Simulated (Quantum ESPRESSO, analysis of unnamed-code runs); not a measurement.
**Vibrations at O_i in Si (Fd-3m) from displaced atoms (Quantum ESPRESSO)**

Aim: the highest vibrational modes at O_i in Si (Fd-3m), charge 0, from forces under small displacements. Model: a cell of 64 host atoms with 1 O put in.

Main program and level: Quantum ESPRESSO 7.5; Quantum ESPRESSO plane-wave DFT, PBE, GBRV 1.5 PBE potentials; relaxation and finite-displacement force constants of a defect supercell.

### Step 1. The starting structure

The cell holds 65 atoms: 64 Si and 1 O. Cell: a = 10.936 Å, b = 10.936 Å, c = 10.936 Å, α = 90.0°, β = 90.0°, γ = 90.0°. It derives from Si. Nearest the centre at fractional (0.438, 0.438, 0.562): O65 at 0.44 Å, Si57 at 1.19 Å, Si16 at 1.19 Å, Si61 at 2.97 Å, Si12 at 2.98 Å, Si27 at 2.98 Å, Si42 at 2.99 Å, Si38 at 2.99 Å.

The host's cell was relaxed beforehand at this level; the supercell's shortest repeat is 10.9 Å, and it is sampled at the zone centre.

### Step 2. Relaxation

Harmonic modes want a structure without forces; the start is slightly displaced and has no symmetry.

The input, pw.in:

```
&CONTROL
  calculation = 'relax'
  prefix = 'pwscf'
  outdir = './tmp'
  pseudo_dir = './pseudo'
  tprnfor = .true.
  disk_io = 'low'
  nstep = 90
  forc_conv_thr = 0.00047
  etot_conv_thr = 0.0001
/
&SYSTEM
  ibrav = 0
  nat = 65
  ntyp = 2
  ecutwfc = 45
  ecutrho = 360
  nbnd = 139
  occupations = 'smearing'
  smearing = 'fd'
  degauss = 0.00073499
  nosym = .true.
/
&ELECTRONS
  conv_thr = 6d-08
  electron_maxstep = 100
  mixing_beta = 0.5
/
&IONS
  ion_dynamics = 'bfgs'
/
ATOMIC_SPECIES
Si    28.0850 si_pbe_v1.uspp.F.UPF
O     15.9990 o_pbe_v1.2.uspp.F.UPF
CELL_PARAMETERS angstrom
  10.9364689377    0.0000000000    0.0000000000
   0.0000000000   10.9364689377    0.0000000000
   0.0000000000    0.0000000000   10.9364689377
ATOMIC_POSITIONS crystal
Si     0.0000016872    0.0004097468   -0.0003759959
Si    -0.0012214982    0.2493763927    0.2486398994
Si     0.2500824904    0.0018381828    0.2493249103
Si     0.2491489828    0.2506718467    0.0004894912
Si     0.1251445817    0.1237238092    0.1249598794
Si     0.1259536486    0.3731563320    0.3743723535
Si     0.3723923630    0.1232313244    0.3724739538
Si     0.3746775589    0.3732616238    0.1253720548
Si     0.0002149932   -0.0002563866    0.4965481184
Si    -0.0007388485    0.2499334781    0.7501554098
Si     0.2479013303   -0.0006552663    0.7486579045
Si     0.2488906329    0.2514550839    0.4988924195
Si     0.1249553946    0.1262129919    0.6241995582
Si     0.1248467943    0.3751515080    0.8750874804
Si     0.3733197650    0.1251044307    0.8768637050
Si     0.3728780015    0.3761786931    0.6251637010
Si    -0.0008798138    0.5027436870    0.0010454833
Si    -0.0016448941    0.7501022033    0.2507909631
Si     0.2497410744    0.5009366509    0.2499087676
Si     0.2509151686    0.7519730170   -0.0009267099
Si     0.1252786164    0.6243645468    0.1251745560
Si     0.1233716940    0.8742054543    0.3747309059
Si     0.3762327067    0.6265707383    0.3731847050
Si     0.3739101020    0.8758872655    0.1222672810
Si    -0.0006352643    0.4998665654    0.5017240688
Si     0.0009455573    0.7495512079    0.7494944768
Si     0.2496568425    0.5020896087    0.7494129390
Si     0.2495834848    0.7504835963    0.4998343563
Si     0.1247294133    0.6234719924    0.6249841976
Si     0.1243916027    0.8765994117    0.8758957487
Si     0.3749668856    0.6259167233    0.8745338492
Si     0.3764430522    0.8749925942    0.6258001427
Si     0.4982294652    0.0004754917   -0.0023154696
Si     0.4972084286    0.2495823923    0.2487656972
Si     0.7502250079    0.0030788136    0.2488592435
Si     0.7491442253    0.2502817234    0.0006761963
Si     0.6247580489    0.1247175546    0.1259634686
Si     0.6257130834    0.3735822538    0.3748913982
Si     0.8750483980    0.1235537133    0.3753563844
Si     0.8738232630    0.3763332457    0.1252643622
Si     0.5001224890   -0.0008106296    0.4998373198
Si     0.4972599754    0.2484482092    0.7504976558
Si     0.7470805471    0.0011611726    0.7476051276
Si     0.7510379106    0.2488403519    0.5010684313
Si     0.6251796072    0.1228921419    0.6267132798
Si     0.6269773848    0.3749097448    0.8746243080
Si     0.8747807332    0.1236625222    0.8765067753
Si     0.8742553923    0.3749297894    0.6239119481
Si     0.4991413045    0.4982475260    0.0017241433
Si     0.4997886600    0.7513248174    0.2500182755
Si     0.7490475854    0.4995519323    0.2492316107
Si     0.7500109164    0.7494852998   -0.0004113600
Si     0.6231092050    0.6238933641    0.1272686356
Si     0.6240793648    0.8735542494    0.3754626626
Si     0.8769301553    0.6230057215    0.3747140002
Si     0.8741331033    0.8725846599    0.1260079945
Si     0.4999678453    0.5000979866    0.4989681613
Si     0.5006237628    0.7492603225    0.7498040000
Si     0.7484799562    0.4983320447    0.7518317592
Si     0.7493044766    0.7504000565    0.4999536545
Si     0.6243949438    0.6243033021    0.6258641947
Si     0.6245859711    0.8747922863    0.8750304782
Si     0.8766136492    0.6259333602    0.8755247584
Si     0.8742270292    0.8731045499    0.6263023352
O      0.4664355382    0.4096970103    0.5632432250
K_POINTS gamma
```

Run with:

```bash
$ OMP_NUM_THREADS=1 mpirun -n 4 pw.x -in pw.in > pw.out
```

The log of the run:

```text
[shortened: banners, details of potentials and solvers, and blank lines are left out]
     gamma-point specific algorithms are used
     bravais-lattice index     =            0
     lattice parameter (alat)  =      20.6669  a.u.
     unit-cell volume          =    8827.3017 (a.u.)^3
     number of atoms/cell      =           65
     number of atomic types    =            2
     number of electrons       =       262.00
     number of Kohn-Sham states=          139
     kinetic-energy cutoff     =      45.0000  Ry
     charge density cutoff     =     360.0000  Ry
     scf convergence threshold =      6.0E-08
     mixing beta               =       0.5000
     number of iterations used =            8  plain     mixing
     energy convergence thresh.=      1.0E-04
     force convergence thresh. =      4.7E-04
     Exchange-correlation= SLA  PW   PBE  PBE
                           (   1   4   3   4   0   0   0)
     nstep                     =           90
     crystal axes: (cart. coord. in units of alat)
               a(1) = (   1.000000   0.000000   0.000000 )
               a(2) = (   0.000000   1.000000   0.000000 )
               a(3) = (   0.000000   0.000000   1.000000 )
     PseudoPot. # 1 for Si read from file:
     si_pbe_v1.uspp.F.UPF
     Pseudo is Ultrasoft + core correction, Zval =  4.0
[...]
PseudoPot. # 2 for O  read from file:
     o_pbe_v1.2.uspp.F.UPF
     Pseudo is Ultrasoft + core correction, Zval =  6.0
[...]
atomic species   valence    mass     pseudopotential
     Si                4.00    28.08500     Si( 1.00)
     O                 6.00    15.99900     O ( 1.00)
     No symmetry found
     site n.     atom                  positions (alat units)
         1        Si     tau(   1) = (   0.0000017   0.0004097  -0.0003760  )
         2        Si     tau(   2) = (  -0.0012215   0.2493764   0.2486399  )
         3        Si     tau(   3) = (   0.2500825   0.0018382   0.2493249  )
         4        Si     tau(   4) = (   0.2491490   0.2506718   0.0004895  )
[...]
number of k points=     1  Fermi-Dirac smearing, width (Ry)=  0.0007
                       cart. coord. in units 2pi/alat
        k(    1) = (   0.0000000   0.0000000   0.0000000), wk =   2.0000000
     Dense  grid:   509179 G-vectors     FFT dimensions: ( 125, 125, 125)
     Smooth grid:   180047 G-vectors     FFT dimensions: (  90,  90,  90)
     starting charge     261.9570, renormalised to     262.0000
     Self-consistent Calculation
     iteration #  1     ecut=    45.00 Ry     beta= 0.50
     total energy              =    -645.02662535 Ry
     estimated scf accuracy    <       2.75707168 Ry
     iteration #  2     ecut=    45.00 Ry     beta= 0.50
     total energy              =    -645.24674184 Ry
     estimated scf accuracy    <       0.51855363 Ry
     iteration #  3     ecut=    45.00 Ry     beta= 0.50
     total energy              =    -645.28500188 Ry
     estimated scf accuracy    <       0.14059998 Ry
[...]
estimated scf accuracy    <       0.00000058 Ry
[... 204 further cycles ...]
     iteration #  5     ecut=    45.00 Ry     beta= 0.50
     total energy              =    -646.08621816 Ry
     estimated scf accuracy    <          8.0E-09 Ry
     iteration #  6     ecut=    45.00 Ry     beta= 0.50
     total energy              =    -646.08621816 Ry
     estimated scf accuracy    <          9.7E-10 Ry
     iteration #  7     ecut=    45.00 Ry     beta= 0.50
     End of self-consistent calculation
          k = 0.0000 0.0000 0.0000 ( 22513 PWs)   bands (ev):
   -14.3152  -5.7420  -5.0051  -4.7283  -4.7282  -4.6991  -4.6988  -4.5202
    -4.3478  -3.8049  -3.8047  -3.7881  -3.7877  -3.7768  -3.7696  -3.7696
    -3.7455  -3.7367  -3.7365  -3.5834  -3.5425  -3.4894  -3.4886  -3.0121
    -2.8987  -1.7158  -1.7142  -1.6966  -1.6935  -1.6779  -1.6257  -1.5911
[...]
the Fermi energy is     6.4338 ev
!    total energy              =    -646.08621816 Ry
     estimated scf accuracy    <          1.3E-10 Ry
     smearing contrib. (-TS)   =      -0.00000000 Ry
     internal energy E=F+TS    =    -646.08621816 Ry
     The total energy is F=E-TS. E is the sum of the following terms:
     one-electron contribution =     127.52466738 Ry
     hartree contribution      =      56.80071822 Ry
     xc contribution           =    -283.19158947 Ry
     ewald contribution        =    -547.22001428 Ry
     convergence has been achieved in   7 iterations
     Forces acting on atoms (cartesian axes, Ry/au):
     atom    1 type  1   force =     0.00021274    0.00000249   -0.00001319
     atom    2 type  1   force =    -0.00000865    0.00010777    0.00005855
     atom    3 type  1   force =    -0.00000625   -0.00000737   -0.00006540
     atom    4 type  1   force =     0.00005032    0.00014676   -0.00002794
[...]
Total force =     0.001550     Total SCF correction =     0.000021
     Energy error            =      4.1E-06 Ry
     Gradient error          =      5.8E-04 Ry/Bohr
     number of scf cycles    =  27
     number of bfgs steps    =  26
     energy             old  =    -646.0862140720 Ry
     energy             new  =    -646.0862181564 Ry
     CASE: energy            _new < energy            _old
     new trust radius        =       0.0049488695 bohr
     new conv_thr            =       0.0000000006 Ry
ATOMIC_POSITIONS (crystal)
Si              -0.0009103382       -0.0001125809        0.0000980218
Si              -0.0012146698        0.2496408149        0.2513128556
Si               0.2517149388        0.0011542232        0.2507521110
Si               0.2480552619        0.2484674859        0.0026056530
[...]
Self-consistent Calculation
     iteration #  1     ecut=    45.00 Ry     beta= 0.50
     total energy              =    -646.08622157 Ry
     estimated scf accuracy    <       0.00000355 Ry
     iteration #  2     ecut=    45.00 Ry     beta= 0.50
     total energy              =    -646.08622191 Ry
     estimated scf accuracy    <       0.00000061 Ry
     iteration #  3     ecut=    45.00 Ry     beta= 0.50
     total energy              =    -646.08622199 Ry
     estimated scf accuracy    <       0.00000032 Ry
[...]
estimated scf accuracy    <       0.00000005 Ry
     iteration #  5     ecut=    45.00 Ry     beta= 0.50
     total energy              =    -646.08622206 Ry
     estimated scf accuracy    <          8.1E-09 Ry
     iteration #  6     ecut=    45.00 Ry     beta= 0.50
     total energy              =    -646.08622206 Ry
     estimated scf accuracy    <          8.8E-10 Ry
     iteration #  7     ecut=    45.00 Ry     beta= 0.50
     End of self-consistent calculation
          k = 0.0000 0.0000 0.0000 ( 22513 PWs)   bands (ev):
   -14.3166  -5.7420  -5.0058  -4.7283  -4.7282  -4.6993  -4.6990  -4.5203
    -4.3482  -3.8048  -3.8045  -3.7882  -3.7877  -3.7767  -3.7697  -3.7695
    -3.7457  -3.7369  -3.7367  -3.5836  -3.5423  -3.4895  -3.4886  -3.0120
    -2.8999  -1.7158  -1.7143  -1.6965  -1.6935  -1.6779  -1.6257  -1.5911
[...]
the Fermi energy is     6.4337 ev
!    total energy              =    -646.08622206 Ry
     estimated scf accuracy    <          1.3E-10 Ry
     smearing contrib. (-TS)   =      -0.00000000 Ry
     internal energy E=F+TS    =    -646.08622206 Ry
     The total energy is F=E-TS. E is the sum of the following terms:
     one-electron contribution =     127.51816164 Ry
     hartree contribution      =      56.80387720 Ry
     xc contribution           =    -283.19223619 Ry
     ewald contribution        =    -547.21602470 Ry
     convergence has been achieved in   7 iterations
     Forces acting on atoms (cartesian axes, Ry/au):
     atom    1 type  1   force =     0.00021966    0.00007170   -0.00012601
     atom    2 type  1   force =    -0.00001949    0.00013404    0.00004895
     atom    3 type  1   force =     0.00002819    0.00003622    0.00000446
     atom    4 type  1   force =     0.00005329    0.00013247   -0.00006504
[...]
Total force =     0.001580     Total SCF correction =     0.000021
     Energy error            =      3.9E-06 Ry
     Gradient error          =      4.6E-04 Ry/Bohr
     bfgs converged in  28 scf cycles and  27 bfgs steps
     (criteria: energy <  1.0E-04 Ry, force <  4.7E-04 Ry/Bohr)
     End of BFGS Geometry Optimization
     Final energy             =    -646.0862220593 Ry
Begin final coordinates
ATOMIC_POSITIONS (crystal)
Si              -0.0009103382       -0.0001125809        0.0000980218
Si              -0.0012146698        0.2496408149        0.2513128556
Si               0.2517149388        0.0011542232        0.2507521110
Si               0.2480552619        0.2484674859        0.0026056530
[...]
End final coordinates
   JOB DONE.
```

It took 24 min on 4 MPI ranks of Arm Neoverse V1, shared host; peak memory 3.6 GiB; 1.6 h of CPU time.

Relaxation path (22 of 28):

```
step  energy less that of the first step (eV)
   0                                   0.0000
   1                                  -9.3481
   3                                 -10.2328
   4                                 -10.3052
   5                                 -10.3612
   6                                 -10.4181
   8                                 -10.4817
   9                                 -10.5027
  10                                 -10.5164
  12                                 -10.5253
  13                                 -10.5287
  14                                 -10.5315
  15                                 -10.5332
  17                                 -10.5354
  18                                 -10.5360
  19                                 -10.5364
  21                                 -10.5367
  22                                 -10.5368
  23                                 -10.5369
  24                                 -10.5369
  26                                 -10.5371
  27                                 -10.5371
```

The atoms that moved most (Å):

```
atom      dx      dy      dz  length
Si16  -0.200  -0.281   0.240   0.420
Si57   0.263   0.217  -0.231   0.412
Si38   0.118   0.069  -0.137   0.193
Si42  -0.030  -0.117   0.132   0.179
Si51   0.108   0.046  -0.095   0.151
Si61   0.088   0.107  -0.040   0.144
Si12  -0.090  -0.100   0.038   0.140
Si15  -0.029  -0.106   0.082   0.138
```

First to last step the energy falls by 10.537 eV; the largest move, 0.42 Å, is that of Si16 and 1 other atom alike.

### Step 3. Displaced atoms

Forces at +u and −u give one row of force constants by a central difference; the threshold is tighter, since small differences of forces are read.

5 atoms, the light atom and those nearest to it (Si16, Si38, Si42, Si57 and O65) are moved by ±0.015 Å along x, y and z, one at a time: 30 runs. The first:

The input, pw.in:

```
&CONTROL
  calculation = 'scf'
  prefix = 'pwscf'
  outdir = './tmp'
  pseudo_dir = './pseudo'
  tprnfor = .true.
  disk_io = 'low'
/
&SYSTEM
  ibrav = 0
  nat = 65
  ntyp = 2
  ecutwfc = 45
  ecutrho = 360
  nbnd = 139
  occupations = 'smearing'
  smearing = 'fd'
  degauss = 0.00073499
  nosym = .true.
/
&ELECTRONS
  conv_thr = 1d-09
  electron_maxstep = 100
  mixing_beta = 0.5
  startingpot = 'file'
  startingwfc = 'file'
/
ATOMIC_SPECIES
Si    28.0850 si_pbe_v1.uspp.F.UPF
O     15.9990 o_pbe_v1.2.uspp.F.UPF
CELL_PARAMETERS angstrom
  10.9364689377    0.0000000000    0.0000000000
   0.0000000000   10.9364689377    0.0000000000
   0.0000000000    0.0000000000   10.9364689377
ATOMIC_POSITIONS crystal
Si    -0.0009103382   -0.0001125809    0.0000980218
Si    -0.0012146698    0.2496408149    0.2513128556
[... 13 atom lines left out ...]
Si     0.3559431755    0.3505122298    0.6471163507
[... 6 atom lines left out ...]
Si     0.3746817415    0.6293237049    0.3708130720
[... 3 atom lines left out ...]
Si     0.2448932841    0.4996601497    0.7541166924
[... 29 atom lines left out ...]
Si     0.5240015436    0.5199430907    0.4778483068
[... 3 atom lines left out ...]
Si     0.6324146168    0.6341059949    0.6222470335
[... 3 atom lines left out ...]
O      0.4615596812    0.4137765904    0.5633178562
K_POINTS gamma
```

The log of the run:

```text
[shortened: banners, details of potentials and solvers, and blank lines are left out]
[banner, memory and clock lines left out]
     gamma-point specific algorithms are used
     bravais-lattice index     =            0
     lattice parameter (alat)  =      20.6669  a.u.
     unit-cell volume          =    8827.3017 (a.u.)^3
     number of atoms/cell      =           65
     number of atomic types    =            2
     number of electrons       =       262.00
     number of Kohn-Sham states=          139
     kinetic-energy cutoff     =      45.0000  Ry
     charge density cutoff     =     360.0000  Ry
     scf convergence threshold =      1.0E-09
     mixing beta               =       0.5000
     number of iterations used =            8  plain     mixing
     Exchange-correlation= SLA  PW   PBE  PBE
                           (   1   4   3   4   0   0   0)
     crystal axes: (cart. coord. in units of alat)
               a(1) = (   1.000000   0.000000   0.000000 )
[...]
The initial density is read from file :
     ./tmp/pwscf.save/charge-density
     Self-consistent Calculation
     iteration #  1     ecut=    45.00 Ry     beta= 0.50
     total energy              =    -646.08488822 Ry
     estimated scf accuracy    <       0.00308845 Ry
     iteration #  2     ecut=    45.00 Ry     beta= 0.50
[...]
total energy              =    -646.08603083 Ry
     estimated scf accuracy    <          1.8E-09 Ry
     iteration # 11     ecut=    45.00 Ry     beta= 0.50
[...]
k = 0.0000 0.0000 0.0000 ( 22513 PWs)   bands (ev):
   -14.3796  -5.7415  -5.0166  -4.7280  -4.7278  -4.6991  -4.6981  -4.5197
[...]
the Fermi energy is     6.4318 ev
!    total energy              =    -646.08603083 Ry
     estimated scf accuracy    <          3.9E-10 Ry
[...]
convergence has been achieved in  11 iterations
     Forces acting on atoms (cartesian axes, Ry/au):
     atom    1 type  1   force =     0.00019028    0.00009143   -0.00015194
[...]
Total force =     0.018495     Total SCF correction =     0.000039
```

The job ended after 62 s (4 MPI ranks; peak memory 3.7 GiB; 4.1 min of CPU time).

Force on O65 when it is itself moved (eV/Å):

| move | Fx | Fy | Fz |
| --- | --- | --- | --- |
| −x | 0.2875 | 0.2642 | -0.2669 |
| +x | -0.2982 | -0.2356 | 0.2552 |
| −y | 0.2373 | 0.2982 | -0.2593 |
| +y | -0.2625 | -0.2842 | 0.2646 |
| −z | -0.2698 | -0.2520 | 0.2700 |
| +z | 0.2523 | 0.2718 | -0.2728 |

The 30 runs took 32 min together.

### Step 4. The modes

The force constants among the moved atoms are symmetrised, corrected on the diagonal by the sum over all atoms, weighted by the masses and diagonalised.

Frequencies (cm⁻¹): 112, 161, 190, 243, 257, 338, 340, 380, 383, 385, 388, 470, 470, 586, 1060.

The highest, neighbours within 1.3 cm⁻¹ together:

```csv
mode (cm⁻¹),modes,mostly on,share
1060,1,O65,0.80
586,1,2 Si atoms,0.94
470,2,4 Si atoms,1.00
388,1,4 Si atoms,1.00
385,1,4 Si atoms,0.99
383,1,2 Si atoms,0.97
380,1,2 Si atoms,0.94
340,1,4 Si atoms,1.00
```

With one mass changed (modes that lie mostly on that atom and can be followed):

```
atom  new mass (u)  mode (cm⁻¹)  with the new mass (cm⁻¹)  old over new
 O65        17.999         1060                      1012         1.048
 O65        17.999          161                       153         1.054
 O65        17.999          112                       106         1.059
```

### Step 5. Outcome

| Item | Value |
| --- | --- |
| atoms displaced | 5 |
| highest modes | 1060, 586, 470 (2 modes), 388 cm⁻¹ |
| highest mode lies on | O65, share 0.80 |

In words: The highest mode lies at 1060 cm⁻¹, with a share of 0.80 on O65. In the relaxed cell the nearest neighbours of O65 are Si16 at 1.64 Å, Si57 at 1.64 Å and Si42 at 2.93 Å. A mass of 18.00 u on O65 moves the 1060 cm⁻¹ mode to 1012 cm⁻¹, a ratio of 1.048 against 1.061 for the atom alone on a fixed wall. The host's spectrum isn't part of this session; modes inside it are discrete here only because the other atoms are held. The runs told in this session's steps took 56 min of wall time together, on 4 MPI ranks. Limits: harmonic modes at zero temperature, one cell at the zone centre, and PBE's own bond lengths, which move frequencies by a few per cent; hydrogen in a bridge or a short hydrogen bond is strongly anharmonic, and modes on the outer displaced atoms depend on the cut.

[Logs are printed without paths, hosts, clocks, repeated set-up lines and the standing remarks that a program may print on its own settings, such as how far it seeks lower states.]

[Hosts, paths, dates, database ids (printed as entryN), source tags and the programs' standing remarks are cut or masked in the printed files.]
